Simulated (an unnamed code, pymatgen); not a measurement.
# From a powder pattern to the unit cell

Radiation: neutrons of λ = 1.909 Å. One phase. It contains Hg and Mo. Its calculated density is 12.43 g/cm³.

Simulated with pymatgen: kinematic powder neutron diffraction, constant wavelength, bound coherent scattering lengths of natural elements, Lorentz factor 1/(sin² θ cos θ), nuclear scattering alone; isotropic B of 0.94 Å² (Hg) and 1.38 Å² (Mo). Listed are lines of intensity 2 or more between 0° and 90°.

2θ in degrees (relative intensity): 27.433 (7.7), 39.186 (7.8), 48.498 (100), 56.619 (56), 64.039 (6.7), 71.016 (5.7), 84.238 (57)

**Task.** Index the lines, give the cell and say what the absences tell of the space group.

Take 1/d² = (2 sin θ/λ)² for each line. The values are whole multiples N of one number, 0.061713 Å⁻², so the metric is cubic with N = h² + k² + l².

```
2θ (°)  1/d² (Å⁻²)  N  hkl  a = d√N (Å)
27.433     0.06171  1  100       4.0254
39.186     0.12343  2  110       4.0254
48.498     0.18514  3  111       4.0254
56.619     0.24685  4  200       4.0254
64.039     0.30856  5  210       4.0255
71.016     0.37028  6  211       4.0254
84.238     0.49371  8  220       4.0254
```

Cell: a = 4.0254 Å; volume 65.2 Å³.

In the true structure no condition holds for general hkl: the lattice is primitive. The space group sets no further condition on zones or rows. Absences alone leave P23, Pm-3, P432, P-43m and Pm-3m; intensities must choose among them.

The cell's mass is ρV/1.6605 = 488 u, which 1 × HgMo3 (488.41 u each) matches.

The pattern was computed from this structure, HgMo3, Pm-3m (no. 221):

| site | atom | x | y | z |
| --- | --- | --- | --- | --- |
| 1a | Hg | 0 | 0 | 0 |
| 3c | Mo | 1/2 | 1/2 | 0 |

A made-up structure: cell and coordinates come from a r2SCAN relaxation of a made-up starting structure.

What the underlying runs cost (HgMo3), all on 4 threads of Arm Neoverse V2, shared host:

| program | run | level | atoms | k-mesh | cutoff | wall time |
| --- | --- | --- | --- | --- | --- | --- |
| pymatgen | neutron powder pattern | – | – | – | – | 1.2 s |
| unnamed code | cell relaxation | r2SCAN | 4 | 7×7×7 | 500 eV | 7.9 s |

[Logs are printed without paths, hosts, clocks, repeated set-up lines and the standing remarks that a program may print on its own settings, such as how far it seeks lower states.]

[A formula made up here can match a known compound.]
